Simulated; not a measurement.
## Band gap of Ge3H2 (hydrogen-terminated (110) film, 3 layers) from density functionals to GW

Wanted: a ladder of band gaps for Ge3H2 (hydrogen-terminated (110) film, 3 layers), cheapest first.

Calculated with an electronic-structure code; density functionals, hybrids and G0W0, plane waves, PAW.

**1. Starting point**

The cell holds 10 atoms: 6 Ge and 4 H. Its edges and angles: a = 4.001 Å, b = 5.658 Å, c = 36.100 Å, α = 90.0°, β = 90.0°, γ = 90.0°. It derives from Ge. Vacuum lies along c.

The structure was relaxed with PBEsol (ions only). The runs that relaxed it are not among those shown. The Coulomb interaction is cut off across the vacuum.

**2. PBEsol on the 6×4×1 mesh**

Levels along a band path, at the cheap level, show where the edges lie and whether the meshes to come will hold them.

This step: DFT, PBEsol, plane waves, PAW; PAW set soft_1.

input.yaml

```yaml
crystal:
  lattice:
    - [4.000810168, 0.0, 0.0]
    - [0.0, 5.658, 0.0]
    - [0.0, 0.0, 36.1]
  atoms:
    - { symbol: Ge, position: [0.0, 0.0028933732, 0.4454476019] }
    - { symbol: Ge, position: [0.0, 0.7498390327, 0.5] }
    - { symbol: Ge, position: [0.5, 0.5001609673, 0.5] }
    - { symbol: Ge, position: [0.5, 0.2471066268, 0.4454476019] }
    - { symbol: Ge, position: [0.0, 0.0028933732, 0.5545523981] }
    - { symbol: Ge, position: [0.5, 0.2471066268, 0.5545523981] }
    - { symbol: H, position: [0.0, 0.8434685722, 0.4104954559] }
    - { symbol: H, position: [0.5, 0.4065314278, 0.4104954559] }
    - { symbol: H, position: [0.0, 0.8434685722, 0.5895045441] }
    - { symbol: H, position: [0.5, 0.4065314278, 0.5895045441] }
  periodic: [true, true, false]
kpoints:
  mp_grid: { grid: [6, 4, 1] }
  band_path:
    path: [[0, 0, 0], [0.5, 0, 0], [0.5, 0.5, 0], [0, 0.5, 0], [0, 0, 0]]
    npoints: 10
hamiltonian:
  xc: pbesol
  pseudopotentials: { kind: paw, paw: { folder: soft_1 }, xc_functional: pbe }
scf:
  occupations: { method: fermi_dirac, width: 0.02 }
  n_extra_bands: 7
output:
  eigenvalues: true
  write_density: true
  write_potential: true
  elf: true
  volumetric_format: npy
```

On the command line:

```sh
> dft run input.yaml --threads 3 --pin off --max-ram 92160MiB --backend cuda --events-out ev --progress --plain --runs-dir out --devices 1 --max-vram 13GiB
```

Numbers of over 12 decimals in the logs are rounded to 6 here.

Output:

```text
scf.n_extra_bands = 7 over 44 filled bands (N_el = 88.0): the run solves 51 bands
GPUs: using 1 of 1 available (devices: 1).
Engine: dft, x86_64-unknown-linux-gnu
Pseudopotentials: kind: paw
Pseudopotential: Ge, paw, valence charge 14, recommended cutoff 420 eV (normal), soft_1/Ge.paw
Pseudopotential: H, paw, valence charge 1, recommended cutoff 420 eV (normal), soft_1/H.paw
Functional definition: PBEsol
  exchange = pbesol_x
  correlation = pbesol_c
device memory: the entry about to start is reckoned to put 6.6 GiB on a device that reports 55.1 GiB free (of which the cap on the GPU budget leaves the run 13.0 GiB)
GPU FFT provider: cuFFT
GPU libraries: cuBLAS 13.8.2, cuFFT 12.4.0, cuSOLVER 12.3.4
Crystal: 10 atoms, lattice volume = 817.181 Å³
Basis set: ecut = 420 eV, 16051 PW (Γ)
Bands: 51, of which v1, the nominal top of the filled ones, is band 44 counted from 1 (43 counted from 0)
Symmetry: 8 space group operations
Space group: Pmma (ITA 51), of the structure as read, at distance tolerance 9.3e-5 Å
k-points: 12 of 24
Non-local potential: Ge, projectors of the file, l = 0: 2, l = 1: 2, l = 2: 3, l = 3: 1
Non-local potential: H, projectors of the file, l = 0: 2, l = 1: 1
PAW form: soft (Blöchl's): semilocal exchange-correlation on the pseudo side does not see the compensation charge
PAW frozen core: Ge, regenerated for the run's functional, and the local potential with it (the file was generated under x = pbe(κ = 0.804, μ = 0.219515), c = pbe(β = 0.066725))
PAW one-centre angular grid: Ge, 590 points (default); XC on 64 Gauss nodes
PAW one-centre angular grid: H, 110 points (default); XC on 64 Gauss nodes
Initial density: superposition of atomic densities (neutral atoms: chi_scale 0, normalization atom)
Initial wavefunctions: pseudopotential atomic-orbital guess
GPU buffer pool allocated for 262440 grid points (all kernels)
GPU transforms: local potential and band sums: pruned to the plane-wave sphere, on 27×40×243
Functional: x = pbesol(κ = 0.804, μ = 0.123457), c = pbesol(β = 0.046)
SCF iter   1: F=—  HF=-25583.536147 eV  |F-HF|=—  |Δ(HF+E_count)|=         —  Δρ=2.33e-2  dr2=3.74e0  ethr=3.10e-3  ⟨swp⟩=11.1  Hψ=2787  notcnv=0
preconditioner: auto → Resta (q_TF=auto, 1.882 Å⁻¹)  ε∞=1.3  [insulator: Δε(μ)=1.253 eV  Ē_g=21.376 eV  σ=0.020 eV  W_gap=1.00  n_scr=76 (ndim 8)  ℏωp=12.2 eV  f_vac=0.748  D(μ)=0.00/eV (n_scr^D=0)  ε∞_Penn≈1.3  vacuum switching on, ρ_ref=3.3e-2 e/Å³]
SCF iter   2: F=—  HF=-25582.649265 eV  |F-HF|=—  |Δ(HF+E_count)|=   8.87e-1  Δρ=1.01e-2  dr2=7.01e-1  ethr=3.10e-3  ⟨swp⟩=3.0  Hψ=912  notcnv=0  defer=28
SCF iter   3: F=—  HF=-25582.510172 eV  |F-HF|=—  |Δ(HF+E_count)|=   1.39e-1  Δρ=1.75e-3  dr2=1.08e-1  ethr=7.97e-4  ⟨swp⟩=4.4  Hψ=895  notcnv=0  defer=28
SCF iter   4: F=—  HF=-25582.485547 eV  |F-HF|=—  |Δ(HF+E_count)|=   2.46e-2  Δρ=8.91e-4  dr2=5.07e-3  ethr=1.23e-4  ⟨swp⟩=4.2  Hψ=1009  notcnv=0  defer=28
SCF iter   5: F=—  HF=-25582.485608 eV  |F-HF|=—  |Δ(HF+E_count)|=   6.19e-5  Δρ=2.27e-4  dr2=4.30e-4  ethr=5.76e-6  ⟨swp⟩=3.2  Hψ=957  notcnv=0  defer=29
SCF iter   6: F=—  HF=-25582.485641 eV  |F-HF|=—  |Δ(HF+E_count)|=   3.23e-5  Δρ=4.17e-5  dr2=1.45e-5  ethr=4.88e-7  ⟨swp⟩=3.7  Hψ=1297  notcnv=0  defer=29
SCF iter   7: F=—  HF=-25582.485872 eV  |F-HF|=—  |Δ(HF+E_count)|=   2.31e-4  Δρ=1.42e-5  dr2=1.22e-6  ethr=1.65e-8  ⟨swp⟩=2.7  Hψ=1135  notcnv=0  defer=29
SCF iter   8: F=—  HF=-25582.485872 eV  |F-HF|=—  |Δ(HF+E_count)|=   2.38e-7  Δρ=5.39e-6  dr2=1.75e-7  ethr=1.39e-9  ⟨swp⟩=2.6  Hψ=1130  notcnv=0  defer=29
SCF iter   9: F=-25582.485873 eV  HF=-25582.485873 eV  |F-HF|=9.52e-9  |Δ(HF+E_count)|=   1.95e-7  Δρ=1.12e-6  dr2=9.06e-9  ethr=1.14e-10  ⟨swp⟩=15.9  Hψ=2620  notcnv=0
SCF 1 converged in 9 iterations: F = -25582.485873 eV  dr2 = 9.06e-9
[...]
device memory: the entry about to start is reckoned to put 4.9 GiB on a device that reports 54.9 GiB free (of which the cap on the GPU budget leaves the run 13.0 GiB)
NSCF: frozen V_eff on 41 k-points
WARN: The output density's exchange-correlation potential varies sharply where the density is thin. Do not read a vacuum level from v_tot or v_xc, or from such a field of the output density. On a cell that repeats whose density bears no net charge and no dipole along the vacuum's axis use v_es (v_loc + v_h of the components); under efield.dipole_correction with no amplitude use v_es + v_field, which holds any externa [...]
SCF converged after 9 iterations
Free energy (F): -25582.485873 eV
Harris-Foulkes:  -25582.485873 eV  (|F-HF|=9.52e-9)
Internal energy: -25582.485873 eV  (E = F + TS)
E sigma→0 (E₀):  -25582.485873 eV
Fermi energy:    -3.931707 eV
--- Per-component energies (eV) ---
  E_band       = -2000.163801
  E_kinetic    = 607.734019
  E_local      = -230896.778590  (includes V_loc(G=0)·N_el)
  E_nonlocal   = 1323.610738
  E_hartree    = 114580.471549
  E_xc         = -458.579784
  E_vxc        = -432.692889  (∫ρ·V_xc dr)
  E_paw        = -11842.195997  (= ΣΔE_a)
  E_vpaw       = -1762.967087  (= ΣTr[D̂ρ^β])
  E_aug_tail   = -0.003477  (compensation charges beyond the density's cutoff)
  E_ewald      = 101097.748044
  E_core_change = 5.507627  (= ΣΔE_core)
  E_smearing   = -0.000000  (= −TS)
  E_closure    = 0.000000  (closes the sum)
  Σ components = -25582.485873   (vs F -25582.485873, Δ=0.00e0)
--- Band table (eV; the first three rows and the last of 12) ---
  k-point 0: bands = [... 40 lower, -5.9050, -5.6437, -5.5891, -4.5024, -3.0426, -2.6541, -2.2181, -1.9479 (-1.9479°), ... 3 higher]
  k-point 1: bands = [... 40 lower, -6.0218, -5.7127, -5.6071, -5.0143, -3.0594, -2.8969, -2.6752, -1.5840 (-1.5840°), ... 3 higher]
  k-point 2: bands = [... 40 lower, -5.9429, -5.8463, -5.6789, -5.5690, -3.3610, -2.9132, -2.6054, -1.3785, ... 3 higher]
  k-point 11: bands = [... 40 lower, -6.8340, -6.8340, -6.3989, -6.3989, -2.3335, -2.3335, -0.6455, -0.6455, ... 3 higher]
  ° read free of the cell's end (the report's vacuum.weakly_bound_levels)
```

Run time: 20 s. Hardware: 1 × NVIDIA H100 80GB HBM3 (shared by 6 runs) with 3 threads of AMD EPYC 7R13 (Zen 3), shared host; peak memory 1.2 GiB.

Reading the cycles: dr2 is the Hartree energy of the density residual (eV), the measure of convergence; HF is the Harris–Foulkes estimate of the energy, which meets the free energy F at convergence.

This step gave:

| Item | Value |
| --- | --- |
| filled bands | 44 |
| gap | 1.141 eV |
| valence top at | Γ |
| conduction bottom at | Y |
| least direct gap | 1.460 eV |
| cell height | 36.1 Å |
| thickness between outer atoms | 6.462 Å |
| ionisation potential (top face) | 4.503 eV |
| electron affinity (top face) | 3.361 eV |

The gap is indirect, with the least direct gap 0.32 eV higher.

**3. PBEsol+SOC on the 6×4×1 mesh**

The many-body steps leave out spin-orbit coupling, so its effect is taken from a two-component run, with twice the bands.

This step: DFT, PBEsol with spin-orbit coupling, plane waves, PAW; PAW set soft_1.

input.yaml: that of step 2 with these lines changed.

```diff
@@ -20,15 +20,14 @@
   band_path:
-    path: [[0, 0, 0], [0.5, 0, 0], [0.5, 0.5, 0], [0, 0.5, 0], [0, 0, 0]]
-    npoints: 10
+    path: [[0.0, 0.0, 0.0], [0.5, 0.0, 0.0], [0.5, 0.5, 0.0], [0.0, 0.5, 0.0]]
+    npoints: 1
 hamiltonian:
   xc: pbesol
-  pseudopotentials: { kind: paw, paw: { folder: soft_1 }, xc_functional: pbe }
+  pseudopotentials: { kind: paw_fr, paw: { folder: soft_1 }, xc_functional: pbe }
 scf:
   occupations: { method: fermi_dirac, width: 0.02 }
-  n_extra_bands: 7
+  n_extra_bands: 14
+magnetization:
+  noncollinear: true
+  spin_orbit: true
 output:
   eigenvalues: true
-  write_density: true
-  write_potential: true
-  elf: true
-  volumetric_format: npy
```

Output:

```text
[...]
GPUs: using 1 of 1 available (devices: 1).
[...]
non-collinear run that drives no moment, with spin-orbit: no starting moment large enough to seed its density (crystal.atoms[].spin), no starting occupations that ask for one, no magnetisation constraint and no magnetic field, so the semilocal B_xc is pinned to zero
[...]
GPU FFT provider: cuFFT
GPU libraries: cuBLAS 13.8.2, cuFFT 12.4.0, cuSOLVER 12.3.4
Crystal: 10 atoms, lattice volume = 817.181 Å³
Basis set: ecut = 420 eV, 16051 PW (Γ)
Bands: 102, of which v1, the nominal top of the filled ones, is band 88 counted from 1 (87 counted from 0)
Symmetry: 8 space group operations + 8 with time reversal
[...]
k-points: 12 of 24
Projection manifold: j_resolved (fully-relativistic pseudo-atomic orbitals)
[...]
GPU buffer pool allocated for 262440 grid points (all kernels)
[...]
site 6: m = (+0.0000, +0.0000, +0.0000) μB, |m| = 0.0000 μB  (R = 0.64 Å)
  site 7: m = (+0.0000, +0.0000, +0.0000) μB, |m| = 0.0000 μB  (R = 0.64 Å)
  site 8: m = (+0.0000, +0.0000, +0.0000) μB, |m| = 0.0000 μB  (R = 0.64 Å)
  site 9: m = (+0.0000, +0.0000, +0.0000) μB, |m| = 0.0000 μB  (R = 0.64 Å)
Free energy (F): -25583.050575 eV
[...]
Internal energy: -25583.050575 eV  (E = F + TS)
E sigma→0 (E₀):  -25583.050575 eV
Fermi energy:    -3.927172 eV
[...]
--- Band table (eV; the first three rows and the last of 12) ---
  k-point 0: bands = [... 84 lower, -5.5835, -5.5835, -4.4949, -4.4949, -3.0410, -3.0410, -2.6536, -2.6536, ... 10 higher]
  k-point 1: bands = [... 84 lower, -5.5930, -5.5930, -5.0054, -5.0054, -3.0581, -3.0581, -2.8957, -2.8957, ... 10 higher]
  k-point 2: bands = [... 84 lower, -5.7024, -5.7024, -5.5341, -5.5341, -3.3595, -3.3595, -2.9120, -2.9120, ... 10 higher]
  k-point 11: bands = [... 84 lower, -6.3896, -6.3896, -6.3896, -6.3896, -2.3327, -2.3327, -2.3327, -2.3327, ... 10 higher]
  ° read free of the cell's end (the report's vacuum.weakly_bound_levels)
[key lines of the parts left out:]
SCF converged after 9 iterations
Magnetization: |M| = 0.0000 μB,  M = (+0.0000, +0.0000, +0.0000) μB
```

Wall time 14 s (1 × NVIDIA H100 80GB HBM3 (shared by 6 runs) with 3 threads); peak memory 1.3 GiB; 10 s of CPU time.

Numbers from this step:

| Quantity | Value |
| --- | --- |
| gap | 1.135 eV |
| valence top at | Γ |
| conduction bottom at | Y |
| least direct gap | 1.454 eV |
| cell height | 36.1 Å |
| thickness between outer atoms | 6.462 Å |
| ionisation potential (top face) | 4.495 eV |
| electron affinity (top face) | 3.360 eV |

The gap stands −0.01 eV against PBEsol.

**4. HSE06 on the 6×4×1 mesh**

HSE06 mixes in a quarter of exact exchange at short range. Exchange couples all pairs of k points, which makes a full band path dear, so levels are read on the mesh and at chosen points.

This step: DFT, HSE06, plane waves, PAW; PAW set soft_1.

input.yaml: that of step 3 with these lines changed.

```diff
@@ -23,10 +23,7 @@
 hamiltonian:
-  xc: pbesol
-  pseudopotentials: { kind: paw_fr, paw: { folder: soft_1 }, xc_functional: pbe }
+  xc: hse06
+  pseudopotentials: { kind: paw, paw: { folder: soft_1 } }
 scf:
-  occupations: { method: fermi_dirac, width: 0.02 }
-  n_extra_bands: 14
-magnetization:
-  noncollinear: true
-  spin_orbit: true
+  occupations: { method: fixed }
+  n_extra_bands: 7
 output:
```

Output:

```text
[...]
GPUs: using 1 of 1 available (devices: 1).
[...]
davidson cushion auto → on  (no smearing: the cushion is to keep the highest requested band from converging to the state above it; pin scf.eigensolver.cushion to override)
[...]
GPU FFT provider: cuFFT
GPU libraries: cuBLAS 13.8.2, cuFFT 12.4.0, cuSOLVER 12.3.4
Crystal: 10 atoms, lattice volume = 817.181 Å³
Basis set: ecut = 420 eV, 16051 PW (Γ)
[...]
k-point 0: bands = [... 40 lower, -6.4922, -6.1043, -6.0396, -4.8679, -2.7440, -2.1483, -1.8153, -1.6377, ... 3 higher]
  k-point 1: bands = [... 40 lower, -6.5415, -6.2124, -6.0675, -5.4120, -2.6569, -2.5790, -2.2843, -1.2447, ... 3 higher]
  k-point 2: bands = [... 40 lower, -6.4264, -6.3184, -6.1523, -6.0296, -2.9632, -2.5913, -2.2761, -0.9776, ... 3 higher]
  k-point 11: bands = [... 40 lower, -7.4504, -7.4504, -6.9208, -6.9208, -1.9033, -1.9033, -0.2668, -0.2668, ... 3 higher]
  the weakly bound empty levels are not read free of the cell's end (exact_exchange)
[key lines of the parts left out:]
Free energy (F): -25837.944640 eV
Fermi energy:    -4.867850 eV
```

Elapsed: 61 s, on 1 × NVIDIA H100 80GB HBM3 (shared by 6 runs) with 3 threads; peak memory 2.1 GiB; 70 s of CPU time.

This step gave:

```
gap                             : 1.905 eV
valence top at                  : Γ
conduction bottom at            : Y
least direct gap                : 2.124 eV
ionisation potential (top face) : 4.868 eV
electron affinity (top face)    : 2.964 eV
```

The gap stands +0.76 eV against PBEsol.

**5. G0W0@PBEsol, 4×4×1 mesh, 1205 empty bands, screening to 75 eV, PAW set soft_1 files**

Now the one-shot GW correction: screening in the RPA, then the self-energy of the levels asked for. This step takes PAW set soft_1 files.

This step: G0W0 on PBEsol, plane waves, PAW; PAW set soft_1.

input.yaml: that of step 4 with these lines changed.

```diff
@@ -18,13 +18,14 @@
 kpoints:
-  mp_grid: { grid: [6, 4, 1] }
-  band_path:
-    path: [[0.0, 0.0, 0.0], [0.5, 0.0, 0.0], [0.5, 0.5, 0.0], [0.0, 0.5, 0.0]]
-    npoints: 1
+  mp_grid: { grid: [4, 4, 1] }
 hamiltonian:
-  xc: hse06
-  pseudopotentials: { kind: paw, paw: { folder: soft_1 } }
+  xc: pbesol
+  pseudopotentials: { kind: paw, paw: { folder: soft_1 }, xc_functional: pbe }
 scf:
   occupations: { method: fixed }
-  n_extra_bands: 7
-output:
-  eigenvalues: true
+  convergence: { dr2_threshold: 1.0e-10 }
+gw:
+  n_empty_bands: 1205
+  ecut_chi: 75.0
+  qp_bands: [v3, c3]
+  qp_kpoints: band_edges
+  screening: { model: contour_deformation }
```

Output:

```text
GPUs: using 1 of 1 available (devices: 1).
[...]
GPU FFT provider: cuFFT
GPU libraries: cuBLAS 13.8.2, cuFFT 12.4.0, cuSOLVER 12.3.4
Crystal: 10 atoms, lattice volume = 817.181 Å³
Basis set: ecut = 420 eV, 16051 PW (Γ)
Bands: 54, of which v1, the nominal top of the filled ones, is band 44 counted from 1 (43 counted from 0)
Symmetry: 8 space group operations
[...]
k-points: 9 of 16
[...]
1    43     -5.5920   -15.4337     1.2618   -13.6140  0.7337    -6.1603    -6.1499  root
[...]
7    44     -6.7459   -15.0538     1.7023   -12.7124  0.7235    -7.4005    -7.3850  root
     7    45     -2.4991    -7.5542    -3.4851   -11.5127  0.7548    -2.0188    -2.0257  root
     7    46     -2.4991    -7.5542    -3.4851   -11.5127  0.7548    -2.0188    -2.0257  root
     7    47     -1.6906    -7.0966    -3.7127   -11.2532  0.7485    -1.2394    -1.2467  root
[key lines of the parts left out:]
SCF converged after 11 iterations
Free energy (F): -25582.372626 eV
Fermi energy:    -4.485421 eV
```

Elapsed: 97 s, on 1 × NVIDIA H100 80GB HBM3 (shared by 6 runs) with 3 threads; peak memory 6.7 GiB.

This step gave:

```yaml
bands_summed: 1249
plane_waves_in_the_screening_matrix: 1165
g0w0_gap_on_the_mesh: 2.207 eV
k_of_the_valence_top: 0, 0, 0
k_of_the_conduction_bottom: 0, -0.5, 0
starting_gap_on_the_mesh: 1.134 eV
least_direct_g0w0_gap_on_the_computed_points: 2.349 eV
```

The gap on the mesh goes from 1.13 eV to 2.21 eV, a correction of +1.07 eV. Between the two edge states, bare exchange in place of the xc potential would open the gap by 5.24 eV, and correlation takes back 4.16 eV.

**6. All levels together**

Times are wall times on 1 × NVIDIA H100 80GB HBM3 (shared by 6 runs) with 3 threads of AMD EPYC 7R13 (Zen 3), shared host, good to a factor of about two. G0W0 rows are gaps on the mesh, lowered by the amount that the mesh misses the start's edges, a rough step that assumes the same correction there, and left as they are where G0W0 moved an edge. Each GW time includes its own self-consistent start, and the row with a band path holds that path's cost.

```
      level   mesh  empty bands, cutoff  gap (eV)  least direct gap (eV)  time
     PBEsol  6×4×1                    -      1.14                   1.46  20 s
 PBEsol+SOC  6×4×1                    -      1.14                   1.45  14 s
      HSE06  6×4×1                    -      1.90                   2.12  61 s
G0W0@PBEsol  4×4×1          1205, 75 eV      2.21                      -  97 s
```

**7. Results**

| Quantity | Value |
| --- | --- |
| PBEsol | 1.14 eV |
| PBEsol+SOC | 1.14 eV |
| HSE06 | 1.90 eV |
| G0W0@PBEsol | 2.21 eV (1249 bands) |
| how G0W0 is read | gap on the mesh, lowered by the amount that the mesh misses the start's edges, a rough step that assumes the same correction there |
| known limits | not at the basis limit; coarse mesh for a sheet; no spin-orbit coupling |

In words: No functional comes within 0.25 eV of G0W0@PBEsol. Of the functionals, HSE06 lies nearest G0W0@PBEsol (−0.30 eV). Spin-orbit coupling changes the PBEsol gap by −0.006 eV; only rows marked SOC hold it. Bands and cutoff are finite, so the gap is not at the basis limit. The miss can reach some tenths of an eV and take either sign; the mesh is an error of its own. In a film the band edges may be surface states, so its gap need not approach the bulk's. At these cutoffs the gaps of films stand short of the band limit, often by tenths of an eV, while the trend with thickness is less touched. The mesh in the plane is coarse for a sheet; gap and any exciton binding can still move on denser ones.

[Paths, hosts, dates, memory and timing lines, banners, echoed tables and standing remarks are left out of the program output.]

[Logs are printed without paths, hosts, clocks, repeated set-up lines and the standing remarks that a program may print on its own settings, such as how far it seeks lower states.]

[Runs of the session that timed out or met a known fault of the program may be left out.]

[Cells called generated may have been cut or substituted from an entry of the Crystallography Open Database or the Materials Project.]

[Hosts, paths, dates, database ids (printed as entryN), source tags and the programs' standing remarks are cut or masked in the printed files.]
